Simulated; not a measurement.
# Scatterers in a linear Cu chain

Wanted: T(E), conductance and thermopower of the chain with each of a few defects.

Program: an electronic-structure code. Level of theory: DFT PBEsol, plane waves, PAW; relaxation of a chain's period, in the first sound run; inputs show where later runs differ. Results are calculated unless marked as measured.

## Step 1: The starting structure

The cell holds 1 atom: 1 Cu. Its edges and angles: a = 7.500 Å, b = 7.500 Å, c = 2.455 Å, α = 90.0°, β = 90.0°, γ = 90.0°. Vacuum lies along a and b. The structure's axis is c.

## Step 2: Relaxation of atoms and period

Band widths follow the bond lengths, so the chain is relaxed first. The atoms and the third cell vector are free; the box across stays fixed as vacuum. Moments are seeded so that a magnetic state can form if it lies lower. A Fermi-Dirac smearing is set since the result may be a metal. The pressure printed is a third of the stress's trace over the whole box, vacuum included; only the stress along the axis is relaxed.

input.yaml

```yaml
crystal:
  lattice:
    - [7.5, 0.0, 0.0]
    - [0.0, 7.5, 0.0]
    - [0.0, 0.0, 2.4552]
  atoms:
    - { symbol: Cu, position: [0.5, 0.5, 0.0], spin: 0.5 }
magnetization:
  spin_polarized: true
kpoints:
  mp_grid: { grid: [1, 1, 33] }
scf:
  occupations: { method: fermi_dirac, width: 0.05 }
hamiltonian:
  xc: pbesol
relax:
  cell: { fix: [a, b, alpha, beta, gamma] }
  max_steps: 60
```

Command:

```
$ dft run input.yaml --threads 4 --pin off --max-ram 8192MiB --backend cpu --events-out ev --progress --plain --runs-dir out
```

Numbers of over 12 decimals in the logs are rounded to 6 here.

Log:

```text
Engine: dft, x86_64-unknown-linux-gnu
Pseudopotentials: kind: paw
Pseudopotential: Cu, paw, valence charge 19, recommended cutoff 420 eV (normal), Cu.paw
Functional definition: PBEsol
  exchange = pbesol_x
  correlation = pbesol_c
Crystal: 1 atoms, lattice volume = 138.105 Å³
Basis set: ecut = 420 eV, 2681 PW (Γ), exchange–correlation on 108×108×36 points (8 copies of the dense FFT grid, shifted against one another)
Bands: 14, of which v1, the nominal top of the filled ones, is band 10 counted from 1 (9 counted from 0)
Symmetry: 16 space group operations
Space group: P4/mmm (ITA 123), of the structure as read, at distance tolerance 5.2e-5 Å
Magnetic group: BNS 123.339 (UNI 999), of the structure as read, at distance tolerance 5.2e-5 Å
k-points: 17 of 33
Non-local potential: Cu, projectors of the file, l = 0: 3, l = 1: 2, l = 2: 3, l = 3: 1
PAW form: soft (Blöchl's): semilocal exchange-correlation on the pseudo side does not see the compensation charge
PAW frozen core: Cu, regenerated for the run's functional, and the local potential with it (the file was generated under x = pbe(κ = 0.804, μ = 0.219515), c = pbe(β = 0.066725))
PAW one-centre angular grid: Cu, 590 points (default); XC on 64 Gauss nodes
Initial density: superposition of atomic densities (neutral atoms: chi_scale 0, normalization atom)
Starting moments: Σ|m| = 0.5 μB on 1 of 1 site
Initial wavefunctions: pseudopotential atomic-orbital guess
Functional: x = pbesol(κ = 0.804, μ = 0.123457), c = pbesol(β = 0.046)
SCF iter   1: F=—  HF=-6586.498395 eV  |F-HF|=—  |Δ(HF+E_count)|=         —  Δρ=2.98e-2 (↑2.98e-2 ↓2.02e-2)  dr2=2.08e0  dr2_m=4.67e-2  M=0.338 μB ∫|m|=0.350 μB  β_m=0.30  ethr=3.10e-3  ⟨swp⟩=5.0  Hψ=2654  notcnv=0
preconditioner: auto → LDOS  [metal: Δε(μ)=0.028 eV  Ē_g=6.009 eV  σ=0.050 eV  W_gap=0.14  n_scr=20 (ndim 8)  ℏωp=10.5 eV  f_vac=0.741  D(μ)=2.71/eV (n_scr^D=20)]
spin=Collinear: LDOS preconditioning applied to the charge; magnetization (m = ρ↑ − ρ↓) channel mixes plain (no charge-response kernel on spin).
SCF iter   2: F=—  HF=-6586.267843 eV  |F-HF|=—  |Δ(HF+E_count)|=   2.31e-1  Δρ=1.74e-2 (↑1.74e-2 ↓5.14e-3)  dr2=2.28e-1  dr2_m=1.39e-1  M=0.175 μB ∫|m|=0.199 μB  β_m=0.30  ethr=3.10e-3  ⟨swp⟩=2.0  Hψ=1058  notcnv=0  defer=6
SCF iter   3: F=—  HF=-6586.260168 eV  |F-HF|=—  |Δ(HF+E_count)|=   7.67e-3  Δρ=1.28e-2 (↑1.28e-2 ↓4.91e-3)  dr2=1.01e-1  dr2_m=9.25e-2  M=0.151 μB ∫|m|=0.172 μB  β_m=0.30  ethr=1.20e-3  ⟨swp⟩=1.0  Hψ=470  notcnv=0  defer=6
SCF iter   4: F=—  HF=-6586.264267 eV  |F-HF|=—  |Δ(HF+E_count)|=   4.10e-3  Δρ=8.75e-3 (↑8.00e-3 ↓8.75e-3)  dr2=6.71e-3  dr2_m=8.73e-2  M=0.111 μB ∫|m|=0.119 μB  β_m=0.30  ethr=5.30e-4  ⟨swp⟩=2.0  Hψ=612  notcnv=0  defer=6
SCF iter   5: F=—  HF=-6586.286966 eV  |F-HF|=—  |Δ(HF+E_count)|=   2.27e-2  Δρ=7.89e-3 (↑6.14e-3 ↓7.89e-3)  dr2=2.95e-3  dr2_m=6.21e-2  M=0.084 μB ∫|m|=0.094 μB  β_m=0.30  ethr=3.53e-5  ⟨swp⟩=2.1  Hψ=816  notcnv=0  defer=6
SCF iter   6: F=—  HF=-6586.290731 eV  |F-HF|=—  |Δ(HF+E_count)|=   3.76e-3  Δρ=6.23e-3 (↑4.62e-3 ↓6.23e-3)  dr2=2.56e-3  dr2_m=3.71e-2  M=0.074 μB ∫|m|=0.083 μB  β_m=0.30  ethr=1.56e-5  ⟨swp⟩=1.8  Hψ=547  notcnv=0  defer=6
SCF iter   7: F=—  HF=-6586.292960 eV  |F-HF|=—  |Δ(HF+E_count)|=   2.23e-3  Δρ=4.27e-3 (↑4.27e-3 ↓2.59e-3)  dr2=2.73e-3  dr2_m=1.49e-2  M=0.085 μB ∫|m|=0.091 μB  β_m=0.30  ethr=1.35e-5  ⟨swp⟩=2.0  Hψ=791  notcnv=0  defer=6
SCF iter   8: F=—  HF=-6586.293643 eV  |F-HF|=—  |Δ(HF+E_count)|=   6.83e-4  Δρ=3.59e-3 (↑2.94e-3 ↓3.59e-3)  dr2=3.96e-4  dr2_m=1.35e-2  M=0.065 μB ∫|m|=0.072 μB  β_m=0.30  ethr=1.35e-5  ⟨swp⟩=2.0  Hψ=669  notcnv=0  defer=6
SCF iter   9: F=—  HF=-6586.294346 eV  |F-HF|=—  |Δ(HF+E_count)|=   7.03e-4  Δρ=2.77e-3 (↑2.34e-3 ↓2.77e-3)  dr2=1.84e-4  dr2_m=8.26e-3  M=0.060 μB ∫|m|=0.066 μB  β_m=0.30  ethr=2.08e-6  ⟨swp⟩=1.9  Hψ=663  notcnv=0  defer=7
Mixer restart at iter 9: flushing history
spin-set hold released at iteration 9 (site moments contracting): the magnetisation degrees of freedom join the quasi-Newton model from the next iteration; the mixer history was flushed
SCF iter  10: F=—  HF=-6586.294793 eV  |F-HF|=—  |Δ(HF+E_count)|=   4.47e-4  Δρ=2.23e-3 (↑1.88e-3 ↓2.23e-3)  dr2=1.35e-4  dr2_m=5.34e-3  M=0.055 μB ∫|m|=0.061 μB  β_m=0.52  ethr=9.66e-7  ⟨swp⟩=1.9  Hψ=647  notcnv=0  defer=7
SCF iter  11: F=—  HF=-6586.295678 eV  |F-HF|=—  |Δ(HF+E_count)|=   8.85e-4  Δρ=9.13e-4 (↑5.33e-4 ↓9.13e-4)  dr2=1.52e-4  dr2_m=6.60e-4  M=0.031 μB ∫|m|=0.035 μB  β_m=0.64  ethr=7.09e-7  ⟨swp⟩=2.2  Hψ=880  notcnv=0  defer=7
SCF iter  12: F=—  HF=-6586.295817 eV  |F-HF|=—  |Δ(HF+E_count)|=   1.39e-4  Δρ=4.28e-4 (↑4.28e-4 ↓9.78e-5)  dr2=9.40e-5  dr2_m=7.95e-5  M=0.018 μB ∫|m|=0.020 μB  β_m=0.59  ethr=7.09e-7  ⟨swp⟩=2.0  Hψ=689  notcnv=0  defer=7
SCF iter  13: F=—  HF=-6586.295859 eV  |F-HF|=—  |Δ(HF+E_count)|=   4.17e-5  Δρ=2.06e-4 (↑2.06e-4 ↓1.38e-4)  dr2=3.79e-6  dr2_m=3.71e-5  M=0.013 μB ∫|m|=0.014 μB  β_m=0.80  ethr=4.95e-7  ⟨swp⟩=1.9  Hψ=652  notcnv=0  defer=7
SCF iter  14: F=—  HF=-6586.295901 eV  |F-HF|=—  |Δ(HF+E_count)|=   4.27e-5  Δρ=1.55e-4 (↑1.41e-4 ↓1.55e-4)  dr2=7.79e-5  dr2_m=1.35e-7  M=0.000 μB ∫|m|=0.000 μB  β_m=0.80  ethr=1.99e-8  ⟨swp⟩=2.2  Hψ=939  notcnv=0  defer=7
SCF iter  15: F=—  HF=-6586.295892 eV  |F-HF|=—  |Δ(HF+E_count)|=   9.34e-6  Δρ=2.01e-5 (↑2.01e-5 ↓4.66e-6)  dr2=6.51e-7  dr2_m=9.61e-8  M=0.001 μB ∫|m|=0.001 μB  β_m=0.87  ethr=1.99e-8  ⟨swp⟩=2.0  Hψ=782  notcnv=0  defer=7
SCF iter  16: F=—  HF=-6586.295893 eV  |F-HF|=—  |Δ(HF+E_count)|=   4.64e-7  Δρ=1.01e-5 (↑4.82e-6 ↓1.01e-5)  dr2=2.38e-8  dr2_m=6.91e-8  M=0.000 μB ∫|m|=0.001 μB  β_m=0.93  ethr=5.26e-10  ⟨swp⟩=2.1  Hψ=1613  notcnv=0
SCF iter  17: F=—  HF=-6586.295893 eV  |F-HF|=—  |Δ(HF+E_count)|=   4.42e-8  Δρ=2.36e-6 (↑2.36e-6 ↓1.29e-6)  dr2=1.14e-9  dr2_m=4.19e-9  M=0.000 μB ∫|m|=0.000 μB  β_m=0.97  ethr=1.25e-10  ⟨swp⟩=3.4  Hψ=1285  notcnv=0
SCF iter  18: F=—  HF=-6586.295893 eV  |F-HF|=—  |Δ(HF+E_count)|=   2.07e-9  Δρ=9.56e-7 (↑9.56e-7 ↓2.21e-7)  dr2=5.11e-10  dr2_m=4.29e-10  M=0.000 μB ∫|m|=0.000 μB  β_m=0.98  ethr=5.98e-12  ⟨swp⟩=2.9  Hψ=1040  notcnv=0
SCF iter  19: F=-6586.295893 eV  HF=-6586.295893 eV  |F-HF|=1.27e-11  |Δ(HF+E_count)|=  1.68e-10  Δρ=1.31e-7 (↑1.31e-7 ↓2.55e-8)  dr2=2.02e-11  dr2_m=3.99e-12  M=0.000 μB ∫|m|=0.000 μB  ethr=2.69e-12  ⟨swp⟩=2.1  Hψ=939  notcnv=0
[...]
iter 11 did not close the SCF: its close was put off for a magnetic moment that had not settled (scf_convergence_deferred on its scf_iter line)
SCF iter  11: F=-6586.390887 eV  HF=-6586.390887 eV  |F-HF|=3.77e-10  |Δ(HF+E_count)|=   2.48e-8  Δρ=2.10e-6 (↑1.91e-6 ↓2.10e-6)  dr2=9.12e-10  dr2_m=4.49e-9  M=0.000 μB ∫|m|=0.000 μB  β_m=0.90  ethr=7.02e-11  ⟨swp⟩=2.1  Hψ=1749  notcnv=0
iter 12 did not close the SCF: its close was put off for a magnetic moment that had not settled (scf_convergence_deferred on its scf_iter line)
SCF iter  12: F=-6586.390887 eV  HF=-6586.390887 eV  |F-HF|=5.46e-12  |Δ(HF+E_count)|=   6.90e-9  Δρ=4.94e-7 (↑2.86e-7 ↓4.94e-7)  dr2=6.31e-11  dr2_m=1.64e-10  M=0.000 μB ∫|m|=0.000 μB  β_m=0.95  ethr=4.80e-12  ⟨swp⟩=1.8  Hψ=1689  notcnv=0
SCF iter  13: F=-6586.390887 eV  HF=-6586.390887 eV  |F-HF|=5.46e-12  |Δ(HF+E_count)|=  2.75e-10  Δρ=5.55e-8 (↑5.55e-8 ↓2.52e-8)  dr2=1.40e-12  dr2_m=1.73e-12  M=0.000 μB ∫|m|=0.000 μB  ethr=1.00e-12  ⟨swp⟩=1.6  Hψ=1457  notcnv=0
the starting moments were not kept: the SCF closed with an absolute magnetisation of 9.3e-6 μB, where they sum to 0.5 μB in size (1 site). That is at most 0.1 of that sum. Measured as dr2_m measures the in/out step, that magnetisation stands 2.2e-10 eV from none, at or under the dr2_threshold of 1.0e-7 eV: it is no larger than a step whose dr2_m would equal this threshold.
SCF 3 converged in 13 iterations: F = -6586.390887 eV  dr2 = 1.40e-12
relax step   3: F+E_penalty+E_count = -6586.39088676 eV  Δ(F+E_penalty+E_count) = -4.379e-2 eV  max|allowed force component| = 0.000e0 eV/Å  Δτ_max = 0.0000 Å  P = -0.102 GPa  Ω = 127.337 Å³  energy of the carried Pulay correction = +8.882e-4 eV  fix = [a, b, alpha, beta, gamma]  reactions: a -0.096, b -0.096 GPa  (13 SCF iters, dr2 threshold 1.00e-7 eV, accepted)
[...]
relax step   4: F+E_penalty+E_count = -6586.39103992 eV  Δ(F+E_penalty+E_count) = -1.532e-4 eV  max|allowed force component| = 0.000e0 eV/Å  Δτ_max = 0.0000 Å  P = -0.050 GPa  Ω = 126.860 Å³  energy of the carried Pulay correction = +9.285e-4 eV  fix = [a, b, alpha, beta, gamma]  reactions: a -0.096, b -0.096 GPa  (10 SCF iters, dr2 threshold 3.30e-8 eV, accepted)
Basis set: ecut = 420 eV, 2479 PW (Γ), exchange–correlation on 108×108×32 points (8 copies of the dense FFT grid, shifted against one another)
Initial wavefunctions: pseudopotential atomic-orbital guess (no wavefunctions were taken with the density)
iter 1 solved again at ethr=2.23e-7 eV; its pass at ethr=3.10e-3 eV (dr2=4.24e-5 eV) is discarded
SCF iter   1: F=—  HF=-6586.390095 eV  |F-HF|=—  |Δ(HF+E_count)|=         —  Δρ=5.09e-5 (↑5.09e-5 ↓5.09e-5)  dr2=1.97e-6  dr2_m=6.58e-12  M=-0.000 μB ∫|m|=0.000 μB  β_m=0.30  ethr=2.23e-7  ⟨swp⟩=3.4  Hψ=3990  notcnv=0
preconditioner: auto → LDOS  [metal: Δε(μ)=0.108 eV  Ē_g=7.234 eV  σ=0.050 eV  W_gap=0.48  n_scr=20 (ndim 8)  ℏωp=10.9 eV  f_vac=0.756  D(μ)=1.80/eV (n_scr^D=8)]
spin=Collinear: LDOS preconditioning applied to the charge; magnetization (m = ρ↑ − ρ↓) channel mixes plain (no charge-response kernel on spin).
SCF iter   2: F=—  HF=-6586.390098 eV  |F-HF|=—  |Δ(HF+E_count)|=   3.09e-6  Δρ=7.51e-5 (↑7.51e-5 ↓7.51e-5)  dr2=1.61e-5  dr2_m=4.43e-12  M=-0.000 μB ∫|m|=0.000 μB  β_m=0.30  ethr=1.04e-8  ⟨swp⟩=2.0  Hψ=762  notcnv=0
SCF iter   3: F=—  HF=-6586.390099 eV  |F-HF|=—  |Δ(HF+E_count)|=   1.84e-7  Δρ=5.36e-5 (↑5.36e-5 ↓5.36e-5)  dr2=8.79e-6  dr2_m=2.85e-12  M=-0.000 μB ∫|m|=0.000 μB  β_m=0.65  ethr=1.04e-8  ⟨swp⟩=1.6  Hψ=600  notcnv=0
SCF iter   4: F=—  HF=-6586.390099 eV  |F-HF|=—  |Δ(HF+E_count)|=   1.12e-8  Δρ=1.84e-5 (↑1.84e-5 ↓1.84e-5)  dr2=1.46e-6  dr2_m=2.35e-13  M=-0.000 μB ∫|m|=0.000 μB  β_m=0.62  ethr=1.04e-8  ⟨swp⟩=1.6  Hψ=552  notcnv=0
SCF iter   5: F=—  HF=-6586.390099 eV  |F-HF|=—  |Δ(HF+E_count)|=   3.20e-7  Δρ=1.13e-6 (↑1.12e-6 ↓1.13e-6)  dr2=3.48e-9  dr2_m=1.05e-13  M=-0.000 μB ∫|m|=0.000 μB  β_m=0.77  ethr=7.66e-9  ⟨swp⟩=2.5  Hψ=704  notcnv=0
SCF iter   6: F=—  HF=-6586.390099 eV  |F-HF|=—  |Δ(HF+E_count)|=   1.06e-8  Δρ=4.57e-7 (↑4.57e-7 ↓4.46e-7)  dr2=4.56e-10  dr2_m=8.98e-14  M=-0.000 μB ∫|m|=0.000 μB  β_m=0.88  ethr=1.83e-11  ⟨swp⟩=2.0  Hψ=652  notcnv=0
SCF iter   7: F=—  HF=-6586.390099 eV  |F-HF|=—  |Δ(HF+E_count)|=   2.71e-8  Δρ=8.78e-8 (↑8.78e-8 ↓7.53e-8)  dr2=1.66e-11  dr2_m=8.13e-14  M=-0.000 μB ∫|m|=0.000 μB  β_m=0.92  ethr=2.40e-12  ⟨swp⟩=2.2  Hψ=622  notcnv=0
SCF iter   8: F=-6586.390099 eV  HF=-6586.390099 eV  |F-HF|=5.46e-12  |Δ(HF+E_count)|=  7.28e-12  Δρ=1.31e-8 (↑6.01e-9 ↓1.31e-8)  dr2=1.21e-13  dr2_m=7.19e-14  M=-0.000 μB ∫|m|=0.000 μB  ethr=1.00e-12  ⟨swp⟩=4.9  Hψ=1644  notcnv=0
the starting moments were not kept: the SCF closed with an absolute magnetisation of 2.2e-6 μB, where they sum to 0.5 μB in size (1 site). That is at most 0.1 of that sum.
SCF 5 converged in 8 iterations: F = -6586.390099 eV  dr2 = 1.21e-13
relax step   5: F+E_penalty+E_count = -6586.39009895 eV  Δ(F+E_penalty+E_count) = +9.410e-4 eV  max|allowed force component| = 0.000e0 eV/Å  Δτ_max = 0.0000 Å  P = -0.051 GPa  Ω = 126.860 Å³  fix = [a, b, alpha, beta, gamma]  reactions: a -0.094, b -0.094 GPa  stress off target by 3.57e-2 GPa on what of the cell is left free  SCF on the basis re-selected at this cell (its energy is not comparable with the rows above)  (8 SCF iters)
basis re-selected at this cell: Δ(F+E_penalty+E_count) = +9.410e-4 eV, ΔP = -0.000 GPa vs the last step (what re-selecting the basis moved, of the pressure what is left beyond the Pulay correction that the steps carried, after the strain that the cell walked since its last selection, with what the two solves' SCF thresholds leave and, on support functions, any second-order correction that the steps lacked; it is no measure of the basis error at this ecutwfc). The dense FFT grid was sized anew with the basis: this SCF ran on 54×54×16 points, the steps before it on 54×54×18, so part of this shift can come from that change (see relax.cell in the input reference). [rest of the remark cut]
SCF converged after 8 iterations
Magnetization: -0.0000 μB (9.5000 up, 9.5000 down)
Absolute magnetization: 0.0000 μB (∫|ρ↑−ρ↓|, with the PAW one-centre terms)
Spin contamination: 0.0000 ħ² per cell (⟨S²⟩ above its minimum at these occupations)
Per-site moments (μB) at R_I (Å): [(-2.129745744863902e-6, 0.930308)]
Free energy (F): -6586.390099 eV
Harris-Foulkes:  -6586.390099 eV  (|F-HF|=5.46e-12)
Internal energy: -6586.374396 eV  (E = F + TS)
E sigma→0 (E₀):  -6586.382248 eV
Entropy (-TS):   -0.015703 eV (-15.703 meV/atom)
Fermi energy:    -3.296299 eV
--- Per-component energies (eV) ---
  E_band       = -702.309087
  E_kinetic    = 300.417060
  E_local      = -9272.959411  (includes V_loc(G=0)·N_el)
  E_nonlocal   = 403.066896
  E_hartree    = 4222.977950
  E_xc         = -85.077187
  E_vxc        = -110.051244  (∫ρ·V_xc dr)
  E_paw        = -1636.765316  (= ΣΔE_a)
  E_vpaw       = -468.738582  (= ΣTr[D̂ρ^β])
  E_aug_tail   = 0.000258  (compensation charges beyond the density's cutoff)
  E_ewald      = -518.240848
  E_core_change = 0.206202  (= ΣΔE_core)
  E_smearing   = -0.015703  (= −TS)
  E_closure    = 0.000000  (closes the sum)
  Σ components = -6586.390099   (vs F -6586.390099, Δ=0.00e0)
--- Forces (eV/Å), atoms counted from 1 ---
  atom   1  Cu     0.00000000     0.00000000     0.00000000
  max |Σ_I F_I| component: 1.51e-28 eV/Å
--- Stress (GPa, compression-positive) ---
       -0.094046       0.000000       0.000000
        0.000000      -0.094046       0.000000
        0.000000       0.000000       0.035717
  P = ⅓ Tr σ = -0.0508 GPa (-0.508 kbar)
--- Relaxed structure (4 steps of the walk, 4 accepted, 1 SCFs on fresh bases) ---
  F+E_penalty+E_count = -6586.39009895 eV   max|allowed force component| = 0.000e0 eV/Å   (the final SCF, on the basis selected at the relaxed cell)
  cell:  # Å, volume = 126.8602 Å³
    - [7.5, 0.0, 0.0]
    - [0.0, 7.5, 0.0]
    - [0.0, 0.0, 2.255292]
  atoms:
    - { symbol: Cu, position: [0.5, 0.5, 0.0] }
```

It took 9 s on 4 threads of Intel Xeon Platinum 8488C (Sapphire Rapids), shared host; peak memory 0.47 GiB; 27 s of CPU time.

Relaxation path:

| step | energy less that of the first step (eV) | largest force component (eV/Å) | pressure (GPa) | volume (Å³) |
| --- | --- | --- | --- | --- |
| 1 | 0.0000 | 0.0000 | -0.84 | 138.10 |
| 2 | -0.0512 | 0.0000 | -0.65 | 134.15 |
| 3 | -0.0950 | 0.0000 | -0.10 | 127.34 |
| 4 | -0.0951 | 0.0000 | -0.05 | 126.86 |
| 5* | -0.0942 | 0.0000 | -0.05 | 126.86 |

Relaxation steps marked * repeat the geometry before them on a plane-wave basis chosen anew for their cell, so energy and pressure can jump there.

| cell as run | before | after | change |
| --- | --- | --- | --- |
| c (Å) | 2.455 | 2.255 | -8.1 % |

Final coordinates:

```xyz
1
Lattice="7.5000 0.0000 0.0000 0.0000 7.5000 0.0000 0.0000 0.0000 2.2553" Properties=species:S:1:pos:R:3
Cu    3.7500    3.7500    0.0000
```

Numbers from this step:

```
energy at zero smearing    : -6586.3822 eV
cell length along the wire : 2.255 Å
```

The cell's length comes to 2.255 Å with no moment.

(Part 1 of 5 ends here.)

[Logs are printed without paths, hosts, clocks, repeated set-up lines and the standing remarks that a program may print on its own settings, such as how far it seeks lower states.]

[Hosts, paths, dates, database ids (printed as entryN), source tags and the programs' standing remarks are cut or masked in the printed files.]
